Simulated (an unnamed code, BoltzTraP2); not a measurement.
## Strain and the band edges of BeH2 (invented, CdI2 type)

What does a small strain do to the gap and valleys of BeH2 (invented, CdI2 type)? The cell was relaxed beforehand at this level; its volume lies 36.5 % under that of the starting entry.

Main program and level: unnamed code; DFT PBEsol, scalar-relativistic, plane waves, PAW.

Most raw output is cut from this account.

## 1. The structure

Symmetry: P-3m1, No. 164, trigonal system. Conventional cell: a = 2.310 Å, b = 2.310 Å, c = 4.107 Å, α = 90.00°, β = 90.00°, γ = 120.00°. Be has 6 H at 1.60 Å nearest. Nearest to H lie 3 Be at 1.60 Å. Farther neighbours are not listed.

As a file:

```cif
data_structure
_symmetry_space_group_name_H-M 'P-3m1'
_symmetry_Int_Tables_number 164
_cell_length_a 2.3102
_cell_length_b 2.3102
_cell_length_c 4.1069
_cell_angle_alpha 90.000
_cell_angle_beta 90.000
_cell_angle_gamma 120.000
_cell_volume 18.98
loop_
_atom_site_label
_atom_site_type_symbol
_atom_site_symmetry_multiplicity
_atom_site_Wyckoff_symbol
_atom_site_fract_x
_atom_site_fract_y
_atom_site_fract_z
_atom_site_occupancy
Be1 Be 1 a 0.00000 0.00000 0.00000 1
H1 H 2 d 0.33333 0.66667 0.21482 1
```

## 2. Tight relaxation

The runs that follow take small differences, which need a base closer to rest than an ordinary relaxation gives.

Input file input.yaml:

```yaml
crystal:
  lattice:
    - [2.3102453253, 2.549e-07, 0.0]
    - [-1.1551228834, 2.0007310132, 0.0]
    - [0.0, 0.0, 4.1069393568]
  atoms:
    - { symbol: Be, position: [0.0, 0.0, 0.0] }
    - { symbol: H, position: [0.3333333333, 0.6666666667, 0.2148181064] }
    - { symbol: H, position: [0.6666666667, 0.3333333333, 0.7851818936] }
kpoints:
  mp_grid: { grid: [12, 12, 6] }
hamiltonian:
  xc: pbesol
scf:
  occupations: { method: fixed }
output:
  forces: true
  stress: true
  eigenvalues: true
relax:
  adjacent_minimum: "off"
  f_tol: 0.001
  max_steps: 60
  cell: { stress_tol: 0.01 }
```

Command:

```
$ dft run input.yaml --threads 2 --pin off --max-ram 5120MiB --backend cpu --events-out ev --progress --plain --runs-dir out
```

Elapsed: 1.9 s, on 2 threads of Arm Neoverse V2, shared host; peak memory 0.27 GiB.

Step by step:

```csv
step,energy less that of the first step (eV),largest force component (eV/Å),pressure (GPa),volume (Å³)
1,0.0000,0.0001,-0.01,18.98
2,0.0000,0.0001,-0.01,18.97
3,0.0000,0.0001,0.00,18.96
4*,0.0000,0.0001,0.00,18.96
```

Relaxation steps marked * repeat the geometry before them on a plane-wave basis chosen anew for their cell, so energy and pressure can jump there.

Forces are held to the 12 operations that the run works with; a distortion that breaks them can't arise in this run.

```csv
"conventional cell, symmetrised",before,after,change
a (Å),2.310,2.310,-0.0 %
b (Å),2.310,2.310,-0.0 %
c (Å),4.107,4.102,-0.1 %
volume (Å³/atom),6.33,6.32,-0.1 %
```

Final coordinates:

```xyz
3
Lattice="2.3101 0.0000 0.0000 -1.1551 2.0006 0.0000 0.0000 0.0000 4.1022" Properties=species:S:1:pos:R:3 pbc="T T T"
Be    0.0000    0.0000    0.0000
H     0.0000    1.3338    0.8822
H     1.1551    0.6669    3.2199
```

This step gave:

* free energy: -121.5597 eV
* pressure: -5.33e-4 GPa
* energy per atom: -40.52 eV
* volume per atom: 6.320 Å³
* VBM k: 0.25, 0.25, 0
* CBM k: 0, 0.4167, -0.3333
* gap on the ground-state mesh: 3.815 eV
* direct gap on the ground-state mesh: 4.193 eV

## 3. Curvature at the band edges

The curvature is taken from levels at small steps around each extremum, in 13 directions and at two step lengths.

Input file input.yaml:

```yaml
crystal:
  lattice:
    - [2.3101472029, 2.549e-07, 0.0]
    - [-1.1550738222, 2.0006460368, 0.0]
    - [0.0, 0.0, 4.102165497]
  atoms:
    - { symbol: Be, position: [0.0, 0.0, 0.0] }
    - { symbol: H, position: [0.3333333333, 0.6666666667, 0.2150686024] }
    - { symbol: H, position: [0.6666666667, 0.3333333333, 0.7849313976] }
kpoints:
  mp_grid: { grid: [12, 12, 6] }
hamiltonian:
  xc: pbesol
scf:
  occupations: { method: gaussian, width: 0.01 }
  n_extra_bands: 9
output:
  eigenvalues: true
  eigenstates:
    kpoints:
      - [0.0, 0.436096359, -0.339033413]
      - [0.002941371, 0.434625673, -0.339033413]
      - [0.0, 0.43864366, -0.339033413]
      - [0.0, 0.436096359, -0.333810374]
      - [0.002079863, 0.436857641, -0.339033413]
      - [0.002079863, 0.433255213, -0.339033413]
      - [0.002079863, 0.435056427, -0.335340167]
      - [0.002079863, 0.435056427, -0.34272666]
      [... 204 more points cut here ...]
checkpoint:
  read: start.run
  write: ck
  compress: false
  write_wavefunctions: false
  write_every: 100000
```

Wall time 1.1 s (2 threads); peak memory 0.25 GiB.

This step gave:

- gap: 3.712 eV
- least direct gap at the extrema: 4.085 eV

Principal masses from central differences at 0.008 and 0.03 1/Å; none where several bands meet, where no mass tensor could be fitted or where the gap at the point is too small for a parabola; further search points (duplicates, points on the flank of a listed extremum, points without a mass tensor) are left out. Band extrema:

| band | point | k1 | k2 | k3 | valleys in the zone | degeneracy | E - E_VBM (eV) | direct gap there (eV) | m1 (m_e) | m2 (m_e) | m3 (m_e) | DOS mass of one valley (m_e) | conductivity mass (m_e) | non-parabolicity (1/eV) |
| --- | --- | --- | --- | --- | --- | --- | --- | --- | --- | --- | --- | --- | --- | --- |
| conduction | (0,0.44,-0.34) | 0 | 0.4361 | -0.339 | 6 | 1 | 3.712 | 4.085 | 0.149 | 0.896 | 1.39 | 0.571 | 0.352 | - |
| conduction | Γ | 0 | 0 | 0 | 1 | 1 | 4.46 | 8.583 | 0.235 | 1.31 | 1.32 | 0.741 | 0.52 | - |
| valence | Γ-K 0.73 | 0.2433 | 0.244 | -7.00e-4 | 6 | 1 | 0 | 5.717 | 0.275 | 1.06 | 6.11 | 1.21 | 0.632 | - |

The refined gap is 3.712 eV, 103 meV under the value on the ground-state mesh, which misses an extremum.

## 4. Strained cell: uniform, +0.5 %

Uniform scaling of the cell gives the volume potentials and the stiffness against it.

The cell differs from the one that the last finished run ended in (a 2.310 → 2.322 Å, b 2.310 → 2.322 Å, c 4.102 → 4.123 Å).

Input file input.yaml:

```yaml
crystal:
  lattice:
    - [2.3216979389, 2.562e-07, 0.0]
    - [-1.1608491913, 2.0106492669, 0.0]
    - [0.0, 0.0, 4.1226763245]
  atoms:
    - { symbol: Be, position: [0.0, 0.0, 0.0] }
    - { symbol: H, position: [0.3333333333, 0.6666666667, 0.2150686024] }
    - { symbol: H, position: [0.6666666667, 0.3333333333, 0.7849313976] }
kpoints:
  mp_grid: { grid: [9, 9, 4] }
hamiltonian:
  xc: pbesol
scf:
  occupations: { method: gaussian, width: 0.01 }
  n_extra_bands: 6
output:
  forces: true
  stress: true
  eigenvalues: true
  eigenstates:
    kpoints:
      - [-0.436096359, 0.436096359, 0.339033413]
      - [0.0, -0.436096359, 0.339033413]
      - [-0.436096359, 0.0, -0.339033413]
      - [-0.487302075, 0.244040197, 0.000659609]
      - [-0.243261878, -0.244040197, 0.000659609]
      - [-0.487302075, 0.243261878, -0.000659609]
      - [-0.243261878, 0.487302075, -0.000659609]
      - [-0.244040197, -0.243261878, -0.000659609]
      - [0.244040197, -0.487302075, -0.000659609]
  write_potential: true
  volumetric_format: npy
relax:
  adjacent_minimum: "off"
  f_tol: 0.002
  max_steps: 30
```

Run time: 0.9 s. Hardware: 2 threads; peak memory 0.25 GiB.

Step by step:

```csv
step,energy less that of the first step (eV),largest force component (eV/Å)
1,0.0000,0.0498
2,-0.0004,0.0052
3,-0.0004,0.0001
```

Forces are held to the 12 operations that the run works with; a distortion that breaks them can't arise in this run.

Final coordinates:

```cif
data_structure
_symmetry_space_group_name_H-M 'P 1'
_symmetry_Int_Tables_number 1
_cell_length_a 2.3217
_cell_length_b 2.3217
_cell_length_c 4.1227
_cell_angle_alpha 90.000
_cell_angle_beta 90.000
_cell_angle_gamma 120.000
_cell_volume 19.25
loop_
_atom_site_label
_atom_site_type_symbol
_atom_site_fract_x
_atom_site_fract_y
_atom_site_fract_z
_atom_site_occupancy
Be1 Be 0.00000 0.00000 0.00000 1
H2 H 0.33333 0.66667 0.21331 1
H3 H 0.66667 0.33333 0.78669 1
```

A gap read on the k-mesh alone can miss the band edges.

From the run's Fermi level; bands 1 to 2 are filled. Levels at the listed points:

```
     k1       k2        k3  band 1 (eV)  band 2 (eV)  band 3 (eV)  band 4 (eV)  band 5 (eV)
-0.4361   0.4361     0.339       -6.788        -2.24        1.849        5.341        10.76
      0  -0.4361     0.339       -6.788        -2.24        1.849        5.341        10.76
-0.4361        0    -0.339       -6.788        -2.24        1.849        5.341        10.76
-0.4873    0.244   7.00e-4       -6.942       -1.876        3.824        5.566        8.569
-0.2433   -0.244   7.00e-4       -6.942       -1.876        3.824        5.566        8.569
-0.4873   0.2433  -7.00e-4       -6.942       -1.876        3.824        5.566        8.569
-0.2433   0.4873  -7.00e-4       -6.942       -1.876        3.824        5.566        8.569
 -0.244  -0.2433  -7.00e-4       -6.942       -1.876        3.824        5.566        8.569
  0.244  -0.4873  -7.00e-4       -6.942       -1.876        3.824        5.566        8.569
```

The pressure is -0.78 GPa.

## 5. Strained cell: uniform, -0.5 %

The same strain reversed: the difference of the two runs gives the linear term.

The cell differs from the one that the last finished run ended in (a 2.322 → 2.299 Å, b 2.322 → 2.299 Å, c 4.123 → 4.082 Å).

Changes to input.yaml since step 4:

```diff
@@ -2,5 +2,5 @@
   lattice:
-    - [2.3216979389, 2.562e-07, 0.0]
-    - [-1.1608491913, 2.0106492669, 0.0]
-    - [0.0, 0.0, 4.1226763245]
+    - [2.2985964669, 2.536e-07, 0.0]
+    - [-1.1492984531, 1.9906428066, 0.0]
+    - [0.0, 0.0, 4.0816546696]
   atoms:
```

The job ended after 0.9 s (2 threads; peak memory 0.25 GiB; 1.6 s of CPU time).

Relaxation path:

```
step  energy less that of the first step (eV)  largest force component (eV/Å)
   1                                   0.0000                          0.0499
   2                                  -0.0003                          0.0071
   3                                  -0.0004                          0.0000
```

Forces are held to the 12 operations that the run works with; a distortion that breaks them can't arise in this run.

Final coordinates:

```
Be H
1.0
     2.29860    0.00000    0.00000
    -1.14930    1.99064    0.00000
     0.00000    0.00000    4.08165
Be H
1 2
Direct
  0.00000 0.00000 0.00000
  0.33333 0.66667 0.21679
  0.66667 0.33333 0.78321
```

From the run's Fermi level; bands 1 to 2 are filled. Levels at the listed points:

```
     k1       k2        k3  band 1 (eV)  band 2 (eV)  band 3 (eV)  band 4 (eV)  band 5 (eV)
-0.4361   0.4361     0.339       -6.839       -2.234        1.848        5.405        11.04
      0  -0.4361     0.339       -6.839       -2.234        1.848        5.405        11.04
-0.4361        0    -0.339       -6.839       -2.234        1.848        5.405        11.04
-0.4873    0.244   7.00e-4       -7.006       -1.852        3.882        5.674        8.654
-0.2433   -0.244   7.00e-4       -7.006       -1.852        3.882        5.674        8.654
-0.4873   0.2433  -7.00e-4       -7.006       -1.852        3.882        5.674        8.654
-0.2433   0.4873  -7.00e-4       -7.006       -1.852        3.882        5.674        8.654
 -0.244  -0.2433  -7.00e-4       -7.006       -1.852        3.882        5.674        8.654
  0.244  -0.4873  -7.00e-4       -7.006       -1.852        3.882        5.674        8.654
```

The pressure is 0.82 GPa.

## 6. Strained cell: along x, +0.5 %

A stretch along x gives the potentials and stresses for that axis.

The cell differs from the one that the last finished run ended in (a 2.299 → 2.322 Å, b 2.299 → 2.313 Å, c 4.082 → 4.102 Å).

Changes to input.yaml since step 5:

```diff
@@ -2,5 +2,5 @@
   lattice:
-    - [2.2985964669, 2.536e-07, 0.0]
-    - [-1.1492984531, 1.9906428066, 0.0]
-    - [0.0, 0.0, 4.0816546696]
+    - [2.3216979389, 2.549e-07, 0.0]
+    - [-1.1608491913, 2.0006460368, 0.0]
+    - [0.0, 0.0, 4.102165497]
   atoms:
```

Run time: 1.1 s. Hardware: 2 threads; peak memory 0.27 GiB.

No atom moved by 0.005 Å in the relaxation.

From the run's Fermi level; bands 1 to 2 are filled. Levels at the listed points:

| k1 | k2 | k3 | band 1 (eV) | band 2 (eV) | band 3 (eV) | band 4 (eV) | band 5 (eV) |
| --- | --- | --- | --- | --- | --- | --- | --- |
| -0.4361 | 0.4361 | 0.339 | -6.817 | -2.262 | 1.815 | 5.324 | 10.88 |
| 0 | -0.4361 | 0.339 | -6.779 | -2.207 | 1.877 | 5.4 | 10.72 |
| -0.4361 | 0 | -0.339 | -6.817 | -2.262 | 1.815 | 5.324 | 10.88 |
| -0.4873 | 0.244 | 7.00e-4 | -6.985 | -1.89 | 3.826 | 5.591 | 8.575 |
| -0.2433 | -0.244 | 7.00e-4 | -6.957 | -1.861 | 3.847 | 5.579 | 8.593 |
| -0.4873 | 0.2433 | -7.00e-4 | -6.985 | -1.89 | 3.826 | 5.591 | 8.575 |
| -0.2433 | 0.4873 | -7.00e-4 | -6.957 | -1.861 | 3.847 | 5.579 | 8.593 |
| -0.244 | -0.2433 | -7.00e-4 | -6.957 | -1.861 | 3.846 | 5.58 | 8.593 |
| 0.244 | -0.4873 | -7.00e-4 | -6.957 | -1.861 | 3.846 | 5.58 | 8.593 |

## 7. Strained cell: along x, -0.5 %

The opposite sign, so that central differences cancel the even orders.

The cell differs from the one that the last finished run ended in (a 2.322 → 2.299 Å, b 2.313 → 2.307 Å, γ 120.1 → 119.9°).

Changes to input.yaml since step 6:

```diff
@@ -2,4 +2,4 @@
   lattice:
-    - [2.3216979389, 2.549e-07, 0.0]
-    - [-1.1608491913, 2.0006460368, 0.0]
+    - [2.2985964669, 2.549e-07, 0.0]
+    - [-1.1492984531, 2.0006460368, 0.0]
     - [0.0, 0.0, 4.102165497]
```

Wall time 1.1 s (2 threads); peak memory 0.27 GiB; 2 s of CPU time.

Hardly anything moved in the relaxation; the energy changed by under 0.2 meV an atom.

From the run's Fermi level; bands 1 to 2 are filled. Levels at the listed points:

| k1 | k2 | k3 | band 1 (eV) | band 2 (eV) | band 3 (eV) | band 4 (eV) | band 5 (eV) |
| --- | --- | --- | --- | --- | --- | --- | --- |
| -0.4361 | 0.4361 | 0.339 | -6.806 | -2.209 | 1.885 | 5.425 | 10.92 |
| 0 | -0.4361 | 0.339 | -6.845 | -2.265 | 1.822 | 5.347 | 11.09 |
| -0.4361 | 0 | -0.339 | -6.806 | -2.209 | 1.885 | 5.425 | 10.92 |
| -0.4873 | 0.244 | 7.00e-4 | -6.959 | -1.835 | 3.883 | 5.654 | 8.649 |
| -0.2433 | -0.244 | 7.00e-4 | -6.987 | -1.865 | 3.861 | 5.667 | 8.631 |
| -0.4873 | 0.2433 | -7.00e-4 | -6.959 | -1.835 | 3.883 | 5.654 | 8.649 |
| -0.2433 | 0.4873 | -7.00e-4 | -6.987 | -1.865 | 3.861 | 5.667 | 8.631 |
| -0.244 | -0.2433 | -7.00e-4 | -6.987 | -1.865 | 3.861 | 5.666 | 8.631 |
| 0.244 | -0.4873 | -7.00e-4 | -6.987 | -1.865 | 3.861 | 5.666 | 8.631 |

## 8. Strained cell: along z, +0.5 %

A stretch along z gives the potentials and stresses for that axis.

The cell differs from the one that the last finished run ended in (a 2.299 → 2.310 Å, c 4.102 → 4.123 Å; other edges change by under 0.2 %).

Changes to input.yaml since step 7:

```diff
@@ -2,5 +2,5 @@
   lattice:
-    - [2.2985964669, 2.549e-07, 0.0]
-    - [-1.1492984531, 2.0006460368, 0.0]
-    - [0.0, 0.0, 4.102165497]
+    - [2.3101472029, 2.549e-07, 0.0]
+    - [-1.1550738222, 2.0006460368, 0.0]
+    - [0.0, 0.0, 4.1226763245]
   atoms:
```

Run time: 0.98 s. Hardware: 2 threads; peak memory 0.25 GiB.

From the run's Fermi level; bands 1 to 2 are filled. Levels at the listed points:

```csv
k1,k2,k3,band 1 (eV),band 2 (eV),band 3 (eV),band 4 (eV),band 5 (eV)
-0.4361,0.4361,0.339,-6.815,-2.237,1.863,5.375,10.9
0,-0.4361,0.339,-6.815,-2.237,1.863,5.375,10.9
-0.4361,0,-0.339,-6.815,-2.237,1.863,5.375,10.9
-0.4873,0.244,7.00e-4,-6.966,-1.875,3.838,5.631,8.601
-0.2433,-0.244,7.00e-4,-6.966,-1.875,3.838,5.631,8.601
-0.4873,0.2433,-7.00e-4,-6.966,-1.875,3.838,5.631,8.601
-0.2433,0.4873,-7.00e-4,-6.966,-1.875,3.838,5.631,8.601
-0.244,-0.2433,-7.00e-4,-6.966,-1.875,3.838,5.631,8.601
0.244,-0.4873,-7.00e-4,-6.966,-1.875,3.838,5.631,8.601
```

[end of part 1 of 2]

[Launcher and loader lines and one remark on files are left out of these logs.]

[Logs are printed without paths, hosts, clocks, repeated set-up lines and the standing remarks that a program may print on its own settings, such as how far it seeks lower states.]

[Hosts, paths, dates, database ids (printed as entryN), source tags and the programs' standing remarks are cut or masked in the printed files.]
